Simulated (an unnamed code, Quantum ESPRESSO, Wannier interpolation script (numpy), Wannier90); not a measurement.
# Turning the moments of 1 ML V on Ta(001), 1 substrate layers, part 2 of 2

The moments of 1 ML V on Ta(001), 1 substrate layers are set along different axes. Does the Hall vector follow them, and does its size change?

unnamed code; PBE, plane waves, spinors with spin–orbit coupling; Wannier interpolation.

So far. Step 4 (Berry-phase sums): On the meshes from coarse to fine the spin Hall component z:xy at 200 K reads -0.120, -0.108 and -0.106 (hbar/e) e²/h. The value is small, and the last step changes it by about 0.002. Step 5 (The state with spin–orbit coupling, the unnamed code): The run ends ferromagnetic, in the typed pattern.

### 6. The Wannier set

Level of this step: PBE plane-wave DFT on spinors with spin-orbit coupling, norm-conserving fully relativistic potentials; Wannier functions (unnamed code).

The Wannier step is made anew for this run.

Trial orbitals: Ta 6s, Ta 6p, Ta 5d, V 4s, V 4p and V 3d (36 spinor functions). The windows are counted from the Fermi energy of the run before: outer to 38.0 eV above it, frozen to 3.0 eV.

File input.yaml:

```yaml
crystal:
  lattice:
    - [3.30256, 0.0, 0.0]
    - [0.0, 3.30256, 0.0]
    - [0.0, 0.0, 15.489875]
  atoms:
    - { symbol: Ta, position: [0.0, 0.0, 0.451908] }
    - { symbol: V, position: [0.5, 0.5, 0.548092], spin: 1.5, spin_axis: [1.0, 0.0, 0.0] }
kpoints:
  mp_grid: { grid: [6, 6, 1] }
scf:
  occupations: { method: fermi_dirac, width: 0.05 }
  n_extra_bands: 28
  max_iter: 120
hamiltonian:
  xc: pbe
  pseudopotentials: { kind: nc_fr }
magnetization:
  noncollinear: true
  spin_orbit: true
basis:
  ecutwfc: 910.0
checkpoint:
  read: ck
  post_process_only: true
output:
  wannier:
    kmesh: [4, 4, 1]
    projections:
      - { species: Ta, l: s, shell: 6 }
      - { species: Ta, l: p, shell: 6 }
      - { species: Ta, l: d, shell: 5 }
      - { species: V, l: s, shell: 4 }
      - { species: V, l: p, shell: 4 }
      - { species: V, l: d, shell: 3 }
    seedname: w
    disentanglement:
      window: [-5.14, 38.46]
      frozen_window: [-5.14, 3.46]
      conv_tol: 1.0e-07
      mix: 1.0
    minimise: true
    conv_tol: 1.0e-05
    max_iter: 1500
    write_tb: true
    ahc: { kmesh: [16, 16, 1], sigma_tolerance_s_per_cm: 50.0 }
```

The run is started by

```
dft run input.yaml --threads 2 --pin off --max-ram 6144MiB --backend cpu --events-out ev --progress --plain --runs-dir out
```

Numbers of over 12 decimals in the logs are rounded to 6 here.

What it wrote:

```text
[...]
Ta: the file doesn't list 6p, so it is added from the neutral free atom
V: the file doesn't list 4p, so it is added from the neutral free atom
[...]
Crystal: 2 atoms, lattice volume = 168.947 Å³
Basis set: ecut = 910 eV, 10529 PW (Γ)
Bands: 54, of which v1, the nominal top of the filled ones, is band 26 counted from 1 (25 counted from 0)
Symmetry: 2 space group operations + 2 with time reversal
[...]
WARN: <dir> 36 periodic images of 36 elements of H(R) lie 4.88e-4 to 1.95e-3 Å beyond their element's nearest image, near the 9.77e-4 Å window within which an element is shared among its images; whether they share it moves the interpolated H(k) by 3.6e-2 eV (Frobenius norm, root mean square over the Brillouin zone); at the model's own mesh points H(k) does not change
[key lines of the parts left out:]
Magnetization: |M| = 1.5734 μB,  M = (+1.5734, -0.0000, +0.0000) μB
Free energy (F): -3779.498572 eV
Fermi energy:    0.463841 eV
```

It took 15 min on 2 threads of Arm Neoverse V2, shared host; peak memory 3.4 GiB.

This step gave:

```
gauge-invariant spread                         : 34.64 Å²
total spread                                   : 40.82 Å²
line searches of the spread                    : 63
subspace iterations                            : 1643
mean miss of frozen states between mesh points : 0.009180 eV
```

The run warns that some states missed the solver's threshold; the test on the path below shows whether that reached the model.

### 7. Sums over the zone

The script again builds its own model from the overlaps and sums it.

File berry.in:

```
seed = w
model = projections
fermi_energy = 0.46384
temperature = 200
threads = 2
electrons = 10
moments = -0.300 -0.000 -0.000  1.791 -0.000 0.000
meshes = 48 48 1  104 104 1  160 160 1
reduce_mesh = true
outer_window = -5.14 38.38
frozen_window = -5.14 3.46
subspace_iterations = 15
spread_steps = 150
start = atomic
l_leaves_out = 2 5  # p shells of the metals
broadening = 0.2
plane = -0.5 -0.5 -0.0  1 0 0  0 1 0
plane_points = 61
node_window = 0.2
node_mesh = 14
tight_binding_limit = true
bands_file = bands.tsv
path = 0 0 0  0 0.5 0  0.5 0.5 0  0 0 0
check_window = 1.5
```

The run is started by

```
python berry.py berry.in
```

What it wrote:

```text
Wannier interpolation of Berry-phase quantities

 bands 230, functions 36, k-points 16 (4 4 1), neighbours 6
 states in the outer window: 185 to 213; frozen: 20 to 22
 subspace: Omega_I = 35.6831 A^2 after 15 iterations; least singular value of the projections 1.09e-01; spread descent 150 steps; share on the trial orbitals 0.9561
 total spread 45.3918 A^2
   n      centre (A)                     spread (A^2)
   1   -0.0027    0.0000    7.7188     1.1902
   2    0.0016   -0.0049    7.7200     1.1904
   3   -0.5100   -0.4679    6.3367     1.5430
   4    0.5169    0.4551    6.3210     1.5487
   5    0.5252   -0.3998    6.2397     1.5911
   6   -0.5144    0.4351    6.2856     1.5708
[...]
sums are averaged over 4 operations of the point group (2 with time reversal)
 Fermi level of the model for 10 electrons at 200 K: 0.5295 eV (+66 meV from the typed one)

 bands on the path within 1.5 eV of the Fermi level: miss against the run's own, r.m.s. 10.5 meV, largest 66 meV (962 levels)
 model ready after 13 s

 anomalous Hall conductivity at the Fermi level (S/cm)
   mesh            T = 0: yz          zx          xy    |  T: yz          zx          xy       seconds   points summed
   48   48    1          6.5         0.0         0.0  |         1.7         0.0         0.0       3.0      2304
  104  104    1         -0.6         0.0         0.0  |         1.0         0.0         0.0       7.2      5824
  160  160    1         -0.8         0.0         0.0  |         0.8         0.0         0.0      16.3     13440
 mesh 48 48 1: spin Hall z:xy x:yz y:zx     -46.2       6.4     -30.0; orbital    1157.1    -117.3     504.8; Nernst   0.032   0.000   0.000
 mesh 104 104 1: spin Hall z:xy x:yz y:zx     -56.6       6.1     -32.8; orbital    1153.6    -117.2     505.4; Nernst   0.014   0.000   0.000
 mesh 160 160 1: spin Hall z:xy x:yz y:zx     -57.6       6.1     -32.8; orbital    1153.5    -117.2     505.3; Nernst   0.012   0.000   0.000
 without the off-diagonal position elements, mesh 104 104 1, at T:         3.1         0.0         0.0
 largest part removed by the averaging on the shifted mesh 48 48 1 (noise of model and mesh): ahc 15, shc 10, ohc 29

 at the Fermi level, T = 200 K: states below 10.000, density of states 1.810 /eV a cell
 anomalous Nernst conductivity yz zx xy (A/(m K)):     0.012     0.000     0.000
 plasma energies xx yy zz (eV):    1.836    1.892    0.000
 spin moment of the model (muB):    1.642    0.000    0.000
 orbital moment about the atoms (muB):   0.0194   0.0000   0.0000
 spin Hall conductivity ((hbar/e) S/cm); rows current, columns field
   x         0.0        0.0        0.0
             0.0        0.0        6.1
             0.0        6.0        0.0
   y         0.0        0.0        1.8
             0.0        0.0        0.0
           -32.8        0.0        0.0
   z         0.0      -57.6        0.0
            58.8        0.0        0.0
             0.0        0.0        0.0
 orbital (atom-centred) Hall conductivity ((hbar/e) S/cm); rows current, columns field
   x         0.0        0.0        0.0
             0.0        0.0     -117.2
             0.0     -495.5        0.0
   y         0.0        0.0      117.2
             0.0        0.0        0.0
           505.3        0.0        0.0
   z         0.0     1153.5        0.0
         -1143.2        0.0        0.0
             0.0        0.0        0.0
 Berry curvature dipole D_ab:   0.0000   0.0075   0.0000  -0.0076   0.0000   0.0000   0.0000   0.0000   0.0000

[...]
curvature map on 61 x 61 points: largest |Omega| x y z (A^2)       26.5       17.3       41.8

 touching points of neighbouring bands within 0.2 eV: 1 found (0 s; the search isn't exhaustive)
    k (fractional)              lower band  E-EF (eV)  Chern number
   0.4946  -0.2332   0.0000       10       0.078 line or unresolved

 done after 48 s
```

Wall time 48 s (2 threads); peak memory 0.42 GiB.

Counting electrons on the dense mesh moves the Fermi energy by +66 meV from the typed one; the mesh and smearing of the self-consistent run and the miss of the model all enter. All sums of the script use the moved value.

The model follows the run's bands within 1.5 eV of the Fermi energy to 10 meV r.m.s. and 66 meV at worst, inside the 50 and 400 meV that were set as limits.

The magnetic point group allows no Hall current in the plane, so the Hall and Nernst sums vanish at every filling.

### 8. Trends

```tsv
run	Hall conductance, xy (e²/h)	miss along the path near the Fermi energy, r.m.s. (eV)	core-minutes
spin along (0.00, 0.00, 1.00)	-0.437	0.0239	20
spin along (1.00, 0.00, 0.00)	0	0.0105	38
```

### 9. What came out

| Quantity | Value |
| --- | --- |
| Hall conductance, xy, spin along (0.00, 0.00, 1.00) | -0.437 e²/h |
| Hall conductance, xy, spin along (1.00, 0.00, 0.00) | 0 e²/h |

The sheet's Hall conductance is -0.437 e²/h with the spin along the normal and 0 e²/h with it in the plane, where the symmetry of this direction forbids it at every filling. In doubt for spin along (0.00, 0.00, 1.00): the spin Hall value (on a common mesh the model from a second program gives -0.245 against -0.106 for one component). Some of the Wannier steps also ran the program's own minimisation, which adds to their cost and isn't used in the sums. The free energy is lowest for spin along (0.00, 0.00, 1.00), by 1.7 meV a cell; on these meshes that difference is a rough guide at best. Only the intrinsic part is computed; wherever there are carriers, scattering adds side-jump and skew parts of either sign. The typed magnetic state was kept; it was not shown to be the lowest, and a real sample may order otherwise. The atoms were not relaxed.

[Logs and program files are shortened in this print: banners, set-up blocks, solver, clock and traceback lines can be left out without a mark of their own.]

[Logs are printed without paths, hosts, clocks, repeated set-up lines and the standing remarks that a program may print on its own settings, such as how far it seeks lower states.]

[Hosts, paths, dates, database ids (printed as entryN), source tags and the programs' standing remarks are cut or masked in the printed files.]

[Where a cell is said to come from a database of computed structures, the database is the Materials Project.]

[Lattice constants of own cells that a recipe calls measured were typed without a cited source.]

[This study's Quantum ESPRESSO runs used version 7.5.]
